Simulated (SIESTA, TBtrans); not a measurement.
# Green-function transport: 1,9-nonanedithiolate between adatoms on two Au(111) faces, 3 x 3 cell

A study of how the conductance of 1,9-nonanedithiolate between adatoms on two Au(111) faces, 3 x 3 cell changes with the level of theory. The current runs along the third cell vector; the first and last atoms are layers of the leads.

Method: PBE, numerical atomic orbitals (DZP), PseudoDojo norm-conserving files converted to PSML; other levels are named step by step, in the first sound run; inputs show where later runs differ, in SIESTA 5.4.2 and TBtrans 5.4.2.

## Step 1: Starting point

The cell holds 103 atoms: 74 Au, 2 S, 18 H and 9 C. Its edges and angles: a = 8.846 Å, b = 8.846 Å, c = 35.326 Å, α = 90.0°, β = 90.0°, γ = 60.0°. Regions: left electrode layer, 27 atoms (27 Au); scattering region, 49 atoms (20 Au, 2 S, 18 H and 9 C); right electrode layer, 27 atoms (27 Au). The structure's axis is c.

## Step 2: One principal layer of the lead

The half-infinite leads enter through self-energies, which come from the Hamiltonian of one bulk principal layer. This run also gives the lead's Fermi level, to which the junction is matched.

ELEC.fdf reads:

```
SystemLabel ELEC
NumberOfAtoms 27
NumberOfSpecies 4
%block ChemicalSpeciesLabel
  1 79 Au
  2 16 S
  3 1 H
  4 6 C
%endblock ChemicalSpeciesLabel
LatticeConstant 1.0 Ang
%block LatticeVectors
  8.845906 0.000000 0.000000
  4.422953 7.660779 0.000000
  0.000000 0.000000 7.222652
%endblock LatticeVectors
AtomicCoordinatesFormat Ang
%block AtomicCoordinatesAndAtomicSpecies
  0.000000 0.000000 1.203775 1
  1.474318 2.553593 1.203775 1
  2.948635 5.107186 1.203775 1
  2.948635 0.000000 1.203775 1
  4.422953 2.553593 1.203775 1
  5.897271 5.107186 1.203775 1
  5.897271 0.000000 1.203775 1
  7.371588 2.553593 1.203775 1
  8.845906 5.107186 1.203775 1
  1.474318 0.851198 3.611326 1
  2.948635 3.404791 3.611326 1
  4.422953 5.958384 3.611326 1
  4.422953 0.851198 3.611326 1
  5.897271 3.404791 3.611326 1
  7.371588 5.958384 3.611326 1
  7.371588 0.851198 3.611326 1
  8.845906 3.404791 3.611326 1
  10.320223 5.958384 3.611326 1
  2.948635 1.702395 6.018877 1
  4.422953 4.255988 6.018877 1
  5.897271 6.809581 6.018877 1
  5.897271 1.702395 6.018877 1
  7.371588 4.255988 6.018877 1
  8.845906 6.809581 6.018877 1
  8.845906 1.702395 6.018877 1
  10.320223 4.255988 6.018877 1
  11.794541 6.809581 6.018877 1
%endblock AtomicCoordinatesAndAtomicSpecies
XC.Functional GGA
XC.Authors PBE
PAO.BasisSize DZP
PAO.EnergyShift 0.01 Ry
PAO.SplitNorm 0.15
Mesh.Cutoff 300 Ry
ElectronicTemperature 300 K
Spin non-polarized
MaxSCFIterations 200
SCF.MustConverge true
SCF.DM.Tolerance 0.0001
SCF.H.Tolerance 0.001 eV
SCF.Mixer.Method Pulay
SCF.Mixer.Weight 0.05
SCF.Mixer.History 10
WriteMullikenPop 1
%block kgrid.MonkhorstPack
  4 0 0 0.0
  0 4 0 0.0
  0 0 14 0.0
%endblock kgrid.MonkhorstPack
Diag.ParallelOverK true
TS.HS.Save true
TS.DE.Save true
```

The run is started by

```
$ OMP_NUM_THREADS=1 mpirun -n 4 siesta ELEC.fdf > dzp.lead.out
```

Output:

```text
[set-up: chosen lines alone; mixer, timer, moment and ruler lines and repeats of a warning are left out throughout]
                           *  WELCOME TO SIESTA  *
reinit: Reading from file ELEC.fdf
reinit: System Label: ELEC
Semicore shell(s) with  8 electrons included in the valence for Au
%block PAO.Basis                 # Define Basis set
# WARNING: This information might be incomplete!
Au                    5                    # Species label, number of l-shells
 n=5   0   1                         # n, l, Nzeta
   2.437
   1.000
 n=6   0   2                         # n, l, Nzeta
   6.130      4.444
   1.000      1.000
 n=5   1   1                         # n, l, Nzeta
   2.867
   1.000
 n=6   1   1                         # n, l, Nzeta
   6.130
   1.000
 n=5   2   2                         # n, l, Nzeta
   4.668      3.122
   1.000      1.000
S                     2                    # Species label, number of l-shells
 n=3   0   2                         # n, l, Nzeta
   4.449      3.085
   1.000      1.000
 n=3   1   2 P   1                   # n, l, Nzeta, Polarization, NzetaPol
   5.501      3.851
   1.000      1.000
H                     1                    # Species label, number of l-shells
 n=1   0   2 P   1                   # n, l, Nzeta, Polarization, NzetaPol
   5.233      3.529
   1.000      1.000
C                     2                    # Species label, number of l-shells
 n=2   0   2                         # n, l, Nzeta
   4.484      3.048
   1.000      1.000
 n=2   1   2 P   1                   # n, l, Nzeta, Polarization, NzetaPol
   5.436      3.692
   1.000      1.000
%endblock PAO.Basis
siesta: System type = bulk
initatomlists: Number of atoms, orbitals, and projectors:     27   513   675
redata: Spin configuration                          = none
redata: Mesh Cutoff                                 =   300.0000 Ry
redata: Max. number of SCF Iter                     =      200
Total number of electrons:   513.000000
siesta: k-grid: Number of k-points = 124
Attempting to read DM from file... Failed...
InitMesh: MESH = 80 x 80 x 80 = 512000
InitMesh: Mesh cutoff (required, used) =   300.000   301.395 Ry
[...]
iscf     Eharris(eV)        E_KS(eV)     FreeEng(eV)     dDmax    Ef(eV) dHmax(eV)
   scf:    1  -108627.005085  -108759.407909  -108759.448964  1.796324  0.653290 11.994354
   scf:    2  -108798.777836  -108779.452378  -108779.488144  0.102115  0.378191 10.612743
   scf:    3  -108880.735139  -108849.945371  -108849.964465  0.660068 -1.448376  0.142286
   scf:    4  -108849.634711  -108849.823436  -108849.842462  0.023311 -1.532359  0.323848
   scf:    5  -108850.010333  -108849.955960  -108849.975327  0.023031 -1.576852  0.017772
   scf:    6  -108849.952146  -108849.954260  -108849.973635  0.001947 -1.564589  0.047842
   scf:    7  -108849.957882  -108849.956253  -108849.975537  0.001714 -1.565677  0.022636
   scf:    8  -108849.956871  -108849.956821  -108849.976017  0.002045 -1.568206  0.010495
mix: Pulay -- inversion failed, > SVD [rank/size] 3 / 7
   scf:    9  -108849.956893  -108849.956868  -108849.976076  0.000442 -1.566187  0.001778
   scf:   10  -108849.956864  -108849.956866  -108849.976079  0.000090 -1.566223  0.000473
SCF Convergence by DM+H criterion
max |DM_out - DM_in|         :     0.0000899296
max |H_out - H_in|      (eV) :     0.0004730189
SCF cycle converged after 10 iterations
[...]
siesta: E_KS(eV) =          -108849.9569
[...]
Max    0.017453    constrained
[...]
siesta: Final energy (eV):
siesta:  Band Struct. =  -16898.982549
siesta:       Kinetic =   31191.780470
siesta:       Hartree =   19979.681488
siesta:         Edftu =       0.000000
siesta:       Eso     =       0.000000
siesta:    Ext. field =       0.000000
siesta:         Exch. =  -18010.371969
siesta:         Corr. =   -1113.691169
siesta:     Bulk bias =       0.000000
siesta:   Exch.-corr. =  -19124.063138
siesta:  Ion-electron =  -74327.798215
siesta:       Ion-ion =  -66569.557471
siesta:       Ekinion =       0.000000
siesta: D3 dispersion =       0.000000
siesta:         Total = -108849.956866
siesta:         Fermi =      -1.566223
[...]
WARNING: BASIS_ENTHALPY and BASIS_HARRIS_ENTHALPY files are deprecated. They will be removed in future releases.
[...]
Mulliken Atomic Populations:
Atom #   charge [q] valence [e]  Species
     1    -0.000243   19.000243  Au
     2     0.000006   18.999994  Au
     3     0.000006   18.999994  Au
     4     0.000006   18.999994  Au
     5     0.000020   18.999980  Au
     6     0.000006   18.999994  Au
     7     0.000006   18.999994  Au
     8     0.000006   18.999994  Au
     9    -0.000070   19.000070  Au
    10     0.000094   18.999906  Au
    11     0.000011   18.999989  Au
    12     0.000094   18.999906  Au
    13     0.000011   18.999989  Au
    14     0.000011   18.999989  Au
    15     0.000065   18.999935  Au
    16     0.000094   18.999906  Au
    17     0.000065   18.999935  Au
    18     0.000065   18.999935  Au
    19    -0.000007   19.000007  Au
    20    -0.000007   19.000007  Au
    21    -0.000100   19.000100  Au
    22    -0.000007   19.000007  Au
    23     0.000023   18.999977  Au
    24     0.000023   18.999977  Au
    25    -0.000100   19.000100  Au
    26     0.000022   18.999978  Au
    27    -0.000100   19.000100  Au
--------------------
 Total     0.000000
[...]
Job completed
Job completed
```

The job ended after 2.9 min (4 MPI ranks of Arm Neoverse V1, shared host; peak memory 1.1 GiB).

Numbers from this step:

```yaml
free_energy: -108849.9761 eV
fermi_energy: -1.566 eV
orbitals: 513
largest_coupling_past_the_next_principal_layer: 0 eV
```

SIESTA lists orbital radii in bohr. The longest on the lead's atoms, 6.13 bohr, is 3.24 Å, so two such orbitals overlap up to 6.49 Å; the nearest atoms of layers two apart are 9.78 Å apart. The projectors of the pseudopotentials let the Hamiltonian reach a little farther than the overlap.

The open system couples each principal layer to its neighbours alone. The stored Hamiltonian has no element past the next layer.

## Step 3: The junction at zero bias, case PBE, DZP

This step: PBE, numerical atomic orbitals (DZP), PseudoDojo norm-conserving files converted to PSML; periodic run of the junction (SIESTA 5.4.2).

The junction runs as a periodic cell, and its Hamiltonian is saved for the transmission.

DEV.fdf reads:

```
SystemLabel DEV
NumberOfAtoms 103
NumberOfSpecies 4
%block ChemicalSpeciesLabel
  1 79 Au
  2 16 S
  3 1 H
  4 6 C
%endblock ChemicalSpeciesLabel
LatticeConstant 1.0 Ang
%block LatticeVectors
  8.845906 0.000000 0.000000
  4.422953 7.660779 0.000000
  0.000000 0.000000 35.326081
%endblock LatticeVectors
AtomicCoordinatesFormat Ang
%block AtomicCoordinatesAndAtomicSpecies
  0.000000 0.000000 1.203775 1
  1.474318 2.553593 1.203775 1
  2.948635 5.107186 1.203775 1
  2.948635 0.000000 1.203775 1
  4.422953 2.553593 1.203775 1
  5.897271 5.107186 1.203775 1
  5.897271 0.000000 1.203775 1
  7.371588 2.553593 1.203775 1
  8.845906 5.107186 1.203775 1
  1.474318 0.851198 3.611326 1
  2.948635 3.404791 3.611326 1
  4.422953 5.958384 3.611326 1
  4.422953 0.851198 3.611326 1
  5.897271 3.404791 3.611326 1
  7.371588 5.958384 3.611326 1
  7.371588 0.851198 3.611326 1
  8.845906 3.404791 3.611326 1
  10.320223 5.958384 3.611326 1
  2.948635 1.702395 6.018877 1
  4.422953 4.255988 6.018877 1
  5.897271 6.809581 6.018877 1
  5.897271 1.702395 6.018877 1
  7.371588 4.255988 6.018877 1
  8.845906 6.809581 6.018877 1
  8.845906 1.702395 6.018877 1
  10.320223 4.255988 6.018877 1
  11.794541 6.809581 6.018877 1
  4.422953 2.553593 8.185672 1
  5.537514 4.496904 8.895301 2
  7.609080 5.334355 9.761271 3
[... 67 atom lines left out ...]
  5.897271 1.702395 34.122305 1
  7.371588 4.255988 34.122305 1
  8.845906 6.809581 34.122305 1
  8.845906 1.702395 34.122305 1
  10.320223 4.255988 34.122305 1
  11.794541 6.809581 34.122305 1
%endblock AtomicCoordinatesAndAtomicSpecies
XC.Functional GGA
XC.Authors PBE
PAO.BasisSize DZP
PAO.EnergyShift 0.01 Ry
PAO.SplitNorm 0.15
Mesh.Cutoff 300 Ry
ElectronicTemperature 300 K
Spin non-polarized
MaxSCFIterations 200
SCF.MustConverge true
SCF.DM.Tolerance 0.0001
SCF.H.Tolerance 0.001 eV
SCF.Mixer.Method Pulay
SCF.Mixer.Weight 0.05
SCF.Mixer.History 10
WriteMullikenPop 1
%block kgrid.MonkhorstPack
  4 0 0 0.0
  0 4 0 0.0
  0 0 2 0.0
%endblock kgrid.MonkhorstPack
%block TS.Elecs
  Left
  Right
%endblock TS.Elecs
%block TS.Elec.Left
  HS ELEC.TSHS
  chemical-potential Left
  semi-inf-direction -A3
  electrode-position 1
  bulk false
  Eta 0.0001 eV
  Out-of-core true
  tbt.Out-of-core false
%endblock TS.Elec.Left
%block TS.Elec.Right
  HS ELEC.TSHS
  chemical-potential Right
  semi-inf-direction +A3
  electrode-position end -1
  bulk false
  Eta 0.0001 eV
  Out-of-core true
  tbt.Out-of-core false
%endblock TS.Elec.Right
%block TS.ChemPots
  Left
  Right
%endblock TS.ChemPots
%block TS.ChemPot.Left
  mu V/2
  contour.eq
    begin
      C-Left
      T-Left
    end
%endblock TS.ChemPot.Left
%block TS.Contour.C-Left
  part circle
  from -130.0 eV + V/2 to -10 kT + V/2
  points 40
  method g-legendre
%endblock TS.Contour.C-Left
%block TS.Contour.T-Left
  part tail
  from prev to inf
  points 10
  method g-fermi
%endblock TS.Contour.T-Left
%block TS.ChemPot.Right
  mu -V/2
  contour.eq
    begin
      C-Right
      T-Right
    end
%endblock TS.ChemPot.Right
%block TS.Contour.C-Right
  part circle
  from -130.0 eV - V/2 to -10 kT - V/2
  points 40
  method g-legendre
%endblock TS.Contour.C-Right
%block TS.Contour.T-Right
  part tail
  from prev to inf
  points 10
  method g-fermi
%endblock TS.Contour.T-Right
TS.Elecs.Neglect.Principal true
TS.Contours.Eq.Pole 2.5 eV
%block TS.Contours.nEq
  neq
%endblock TS.Contours.nEq
%block TS.Contour.nEq.neq
  part line
  from -|V|/2 - 5 kT to |V|/2 + 5 kT
  delta 0.02 eV
  method mid-rule
%endblock TS.Contour.nEq.neq
SaveElectrostaticPotential true
DM.UseSaveDM true
SolutionMethod diagon
TS.HS.Save true
```

The run is started by

```
$ OMP_NUM_THREADS=1 mpirun -n 4 siesta DEV.fdf > dzp.scf0.out
```

Output:

```text
[set-up: chosen lines alone; mixer, timer, moment and ruler lines and repeats of a warning are left out throughout]
                           *  WELCOME TO SIESTA  *
reinit: Reading from file DEV.fdf
reinit: System Label: DEV
Semicore shell(s) with  8 electrons included in the valence for Au
# WARNING: This information might be incomplete!
siesta: System type = bulk
initatomlists: Number of atoms, orbitals, and projectors:    103  1639  2048
redata: Spin configuration                          = none
redata: Mesh Cutoff                                 =   300.0000 Ry
redata: Max. number of SCF Iter                     =      200
Total number of electrons:  1472.000000
siesta: k-grid: Number of k-points = 23
Attempting to read DM from file... Failed...
InitMesh: MESH = 80 x 80 x 384 = 2457600
InitMesh: Mesh cutoff (required, used) =   300.000   301.395 Ry
[...]
iscf     Eharris(eV)        E_KS(eV)     FreeEng(eV)     dDmax    Ef(eV) dHmax(eV)
   scf:    1  -298466.408093  -299894.959970  -299895.021832  2.140206  0.179522 76.412079
   scf:    2  -295020.080347  -298987.703595  -298987.802324  1.507673 -1.190155142.308767
   scf:    3  -299024.211154  -300251.811309  -300251.885027  1.102018 -0.928303 58.080392
   scf:    4  -300261.806080  -300404.369828  -300404.459060  0.288099 -1.092071 43.559723
   scf:    5  -300615.264805  -300548.783443  -300548.887965  0.269855 -1.622368 19.258390
   scf:    6  -300684.607851  -300634.113231  -300634.210301  0.323192 -2.476724  7.601367
   scf:    7  -300632.668172  -300642.820896  -300642.877570  0.843232 -2.845898 20.851899
   scf:    8  -300580.084184  -300614.454853  -300614.523260  0.348548 -2.937240 31.471107
   scf:    9  -300682.190131  -300670.871648  -300670.941154  1.311798 -3.019625 12.616093
   scf:   10  -300664.576545  -300667.910622  -300667.979055  0.067811 -3.043753 15.852126
   scf:   11  -300680.548618  -300676.578521  -300676.642153  0.235782 -3.006955  4.583718
   scf:   12  -300677.720297  -300677.535373  -300677.595297  0.094643 -2.930517  2.662355
   scf:   13  -300677.646500  -300677.778840  -300677.842821  0.054304 -2.902030  1.462728
   scf:   14  -300677.808326  -300677.842729  -300677.907576  0.037079 -2.903579  1.416071
   scf:   15  -300677.908092  -300677.914054  -300677.977268  0.042814 -2.890293  0.561130
   scf:   16  -300677.940516  -300677.930627  -300677.994194  0.005291 -2.882962  0.230849
   scf:   17  -300677.929131  -300677.934980  -300677.998894  0.009574 -2.883336  0.281075
   scf:   18  -300677.935682  -300677.936257  -300678.000452  0.005809 -2.876357  0.352511
   scf:   19  -300677.935627  -300677.941096  -300678.004705  0.015058 -2.870595  0.195673
   scf:   20  -300677.943789  -300677.942903  -300678.006751  0.004146 -2.868327  0.075780
   scf:   21  -300677.943440  -300677.943333  -300678.007345  0.002528 -2.868769  0.018264
   scf:   22  -300677.943192  -300677.943299  -300678.007397  0.001248 -2.868849  0.034809
   scf:   23  -300677.943460  -300677.943400  -300678.007484  0.000962 -2.868435  0.007251
   scf:   24  -300677.943494  -300677.943449  -300678.007547  0.000254 -2.868295  0.004610
   scf:   25  -300677.943475  -300677.943462  -300678.007568  0.000130 -2.868433  0.003727
   scf:   26  -300677.943469  -300677.943466  -300678.007589  0.000191 -2.868622  0.002725
   scf:   27  -300677.943468  -300677.943467  -300678.007593  0.000061 -2.868618  0.001947
   scf:   28  -300677.943457  -300677.943462  -300678.007598  0.000100 -2.868752  0.000837
SCF Convergence by DM+H criterion
max |DM_out - DM_in|         :     0.0000997405
max |H_out - H_in|      (eV) :     0.0008370694
SCF cycle converged after 28 iterations
[...]
siesta: E_KS(eV) =          -300677.9435
[...]
Max    0.871593    constrained
[...]
[... cut ...]
[...]
siesta: Final energy (eV):
siesta:  Band Struct. =  -48647.821042
siesta:       Kinetic =   87010.888816
siesta:       Hartree = 1358501.052692
siesta:         Edftu =       0.000000
siesta:       Eso     =       0.000000
siesta:    Ext. field =       0.000000
siesta:         Exch. =  -50161.298141
siesta:         Corr. =   -3118.753279
siesta:     Bulk bias =       0.000000
siesta:   Exch.-corr. =  -53280.051421
siesta:  Ion-electron =-2814097.552325
siesta:       Ion-ion = 1121187.718775
siesta:       Ekinion =       0.000000
siesta: D3 dispersion =       0.000000
siesta:         Total = -300677.943462
siesta:         Fermi =      -2.868752
[...]
WARNING: BASIS_ENTHALPY and BASIS_HARRIS_ENTHALPY files are deprecated. They will be removed in future releases.
[...]
dhscf: Vacuum level (max, mean) =    1.891971    1.266689 eV
[...]
Job completed
Job completed
```

Run time: 53 min. Hardware: 4 MPI ranks; peak memory 1.8 GiB.

This step gave:

- free energy: -300678.0076 eV
- Fermi energy: -2.869 eV
- orbitals: 1639

This run is periodic; the leads' self-energies come in only at the next step.

[end of part 1 of 2]

[Logs are printed without paths, hosts, clocks, repeated set-up lines and the standing remarks that a program may print on its own settings, such as how far it seeks lower states.]

[Hosts, paths, dates, database ids (printed as entryN), source tags and the programs' standing remarks are cut or masked in the printed files.]

[The hand estimate by Mott's formula is printed only where it lies within 25 % of the full integral.]
